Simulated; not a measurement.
# CaI2 (2H monolayer): the gap up the ladder of methods, part 2 of 2

Aim: the gap of CaI2 (2H monolayer) at several levels of theory on one structure, with the time that each takes.

Density functionals, hybrids and G0W0, plane waves, PAW. Known limits of the many-body steps: not at the basis limit; coarse mesh for a sheet; no spin-orbit coupling.

So far. Step 5 (HSE06 on the 3×3×1 mesh): The gap stands +1.01 eV against PBE. Step 6 (PBE0 on the 3×3×1 mesh): The gap stands +1.72 eV against PBE.

In doubt: masses and optical values from hybrid runs of this build are listed as unsure (step 8), which bears on the screening that GW takes from such a start.

### 7. G0W0@PBE, 6×6×1 mesh, 683 empty bands, screening to 70 eV

Now the one-shot GW correction: screening in the RPA, then the self-energy of the levels asked for.

This step: G0W0 on PBE, plane waves, PAW.

input.yaml

```yaml
crystal:
  lattice:
    - [4.3768936051, 0.0, 0.0]
    - [-2.1884468026, 3.7905010517, 0.0]
    - [0.0, 0.0, 31.0]
  atoms:
    - { symbol: Ca, position: [0.3333333333, 0.6666666667, 0.5] }
    - { symbol: I, position: [0.6666666667, 0.3333333333, 0.5627600542] }
    - { symbol: I, position: [0.6666666667, 0.3333333333, 0.4372399458] }
  periodic: [true, true, false]
kpoints:
  mp_grid: { grid: [6, 6, 1] }
hamiltonian:
  xc: pbe
scf:
  occupations: { method: fixed }
  convergence: { dr2_threshold: 1.0e-10 }
gw:
  n_empty_bands: 683
  ecut_chi: 70.0
  qp_bands: [v2, c2]
  qp_kpoints: band_edges
  screening: { model: contour_deformation }
```

Command:

```console
dft run input.yaml --threads 4 --pin off --max-ram 13824MiB --backend cpu --events-out ev --progress --plain --runs-dir out
```

Numbers of over 12 decimals in the logs are rounded to 6 here.

What it wrote:

```text
[...]
Crystal: 3 atoms, lattice volume = 514.309 Å³
Basis set: ecut = 420 eV, 10129 PW (Γ)
Bands: 27, of which v1, the nominal top of the filled ones, is band 22 counted from 1 (21 counted from 0)
Symmetry: 12 space group operations
[...]
k-points: 7 of 36 (time reversal used)
[...]
5    24     -1.4976    -7.4359    -4.9702   -14.4759  0.7661     0.7084     0.5722  root ?
     6    21     -7.9125   -16.5286     1.8287   -13.1448  0.7822    -9.5241    -9.4676  root
     6    22     -6.8817   -17.0969     1.4684   -14.1890  0.7961    -8.3583    -8.3212  root
     6    23     -2.7821    -5.9514    -3.9580   -11.4108  0.7969    -1.2340    -1.2808  root
     6    24     -1.7814    -6.6740    -4.7422   -13.3474  0.7765     0.2535     0.1497  root ?
[key lines of the parts left out:]
SCF converged after 9 iterations
Free energy (F): -16847.296185 eV
Fermi energy:    -6.726299 eV
```

It took 14 min on 4 threads of Arm Neoverse V1, shared host; peak memory 9.4 GiB; 55 min of CPU time.

Numbers from this step:

* bands summed: 705
* plane waves in the screening matrix: 625
* G0W0 gap on the mesh: 5.982 eV
* k of the valence top: 0, 0, 0
* k of the conduction bottom: 0, -0.5, 0
* starting gap on the mesh: 3.319 eV
* least direct G0W0 gap on the computed points: 6.242 eV

The gap on the mesh goes from 3.32 eV to 5.98 eV, a correction of +2.66 eV. Between the two edge states, bare exchange in place of the xc potential would open the gap by 7.60 eV, and correlation takes back 4.93 eV.

### 8. G0W0@HSE06, 6×6×1 mesh, 317 empty bands, screening to 42 eV

The same correction from a different start measures what one shot leaves open. Bands and cutoff are not those of the step before, so part of the change comes from them.

This step: G0W0 on HSE06, plane waves, PAW.

Changes to input.yaml since step 7:

```diff
@@ -13,9 +13,8 @@
 hamiltonian:
-  xc: pbe
+  xc: hse06
 scf:
   occupations: { method: fixed }
-  convergence: { dr2_threshold: 1.0e-10 }
 gw:
-  n_empty_bands: 683
-  ecut_chi: 70.0
+  n_empty_bands: 317
+  ecut_chi: 42.0
   qp_bands: [v2, c2]
```

What it wrote:

```text
[...]
Crystal: 3 atoms, lattice volume = 514.309 Å³
Basis set: ecut = 420 eV, 10129 PW (Γ)
Bands: 27, of which v1, the nominal top of the filled ones, is band 22 counted from 1 (21 counted from 0)
Symmetry: 12 space group operations
[...]
k-points: 7 of 36 (time reversal used)
[...]
SCF iter   1: F=—  HF=-16847.294759 eV  |F-HF|=—  |Δ(HF+E_count)|=         —  Δρ=7.80e-4  dr2=1.28e-2  ethr=1.77e-3  ⟨swp⟩=11.7  Hψ=1025  notcnv=0
[...]
1    23     -2.2954    -5.7264    -3.2258   -10.2335  0.8369    -0.9934    -1.0141  root
     1    24     -1.3694    -5.7243    -3.0045    -9.8734  0.8473    -0.2099    -0.2248  root
[...]
6    21     -8.7291   -16.5789     1.6985   -13.9559  0.8207    -9.6652    -9.6536  root
     6    22     -7.5905   -17.1510     1.4738   -14.8745  0.8328    -8.4002    -8.3931  root
     6    23     -2.3775    -5.2627    -3.2583    -9.7255  0.8357    -1.1543    -1.1730  root
     6    24     -1.1515    -5.8527    -3.6973   -11.0802  0.8252     0.4141     0.3787  root
[key lines of the parts left out:]
Free energy (F): -16857.734929 eV
Fermi energy:    -7.418477 eV
```

It took 11 min on 4 threads; peak memory 7.4 GiB.

Numbers from this step:

* bands summed: 339
* plane waves in the screening matrix: 315
* G0W0 gap on the mesh: 6.137 eV
* k of the valence top: 0, 0, 0
* k of the conduction bottom: 0, -0.5, 0
* starting gap on the mesh: 4.325 eV
* least direct G0W0 gap on the computed points: 6.417 eV

Against the run with 6×6×1 mesh, 683 empty bands, screening to 70 eV on PBE, the gap moves by +0.16 eV, while the start moved by +1.01 eV.

### 9. All levels together

Times are wall times on 4 threads of Arm Neoverse V1, shared host, good to a factor of about two. G0W0 rows are gaps on the mesh, lowered by the amount that the mesh misses the start's edges, a rough step that assumes the same correction there, and left as they are where G0W0 moved an edge. Each GW time includes its own self-consistent start, and the row with a band path holds that path's cost.

| level | mesh | empty bands, cutoff | gap (eV) | least direct gap (eV) | time |
| --- | --- | --- | --- | --- | --- |
| PBE | 6×6×1 | - | 3.32 | 3.49 | 8.1 s |
| PBE+SOC | 6×6×1 | - | 2.99 | 3.32 | 57 s |
| r2SCAN | 6×6×1 | - | 3.72 | 3.89 | 10 s |
| HSE06 | 3×3×1 | - | 4.33 | 4.51 | 49 s |
| PBE0 | 3×3×1 | - | 5.04 | 5.22 | 47 s |
| G0W0@PBE | 6×6×1 | 683, 70 eV | 5.98 | - | 14 min |
| G0W0@HSE06 | 6×6×1 | 317, 42 eV | 6.14 | - | 11 min |

### 10. Summary of results

```yaml
pbe: 3.32 eV
pbe_soc: 2.99 eV
r2scan: 3.72 eV
hse06: 4.33 eV
pbe0: 5.04 eV
g0w0_pbe: 5.98 eV (705 bands)
g0w0_hse06: 6.14 eV (339 bands)
how_g0w0_is_read: gap on the mesh, lowered by the amount that the mesh misses the start's edges, a rough step that assumes the same correction there
known_limits: not at the basis limit; coarse mesh for a sheet; no spin-orbit coupling
```

In words: No functional comes within 0.25 eV of G0W0@PBE. Of the functionals, PBE0 lies nearest G0W0@PBE (−0.94 eV), at 0.056 times its time. The G0W0 values span 0.16 eV over their starting points, which themselves span 1.01 eV; the highest and lowest are at different counts of bands, so the spread is not like for like. PBE0 lies 0.71 eV above HSE06, from the long-range exchange that HSE06 screens away. Spin-orbit coupling changes the PBE gap by −0.33 eV; only rows marked SOC hold it. The G0W0 rows differ in bands and cutoff, so their differences hold a basis part of either sign. Bands and cutoff are finite, so the gap is not at the basis limit. The miss can reach some tenths of an eV and take either sign; the mesh is an error of its own. The mesh in the plane is coarse for a sheet; gap and any exciton binding can still move on denser ones.

[Paths, hosts, dates, memory and timing lines, banners, echoed tables and standing remarks are left out of the program output.]

[Logs are printed without paths, hosts, clocks, repeated set-up lines and the standing remarks that a program may print on its own settings, such as how far it seeks lower states.]

[Runs of the session that timed out or met a known fault of the program may be left out.]

[Cells called generated may have been cut or substituted from an entry of the Crystallography Open Database or the Materials Project.]

[Hosts, paths, dates, database ids (printed as entryN), source tags and the programs' standing remarks are cut or masked in the printed files.]
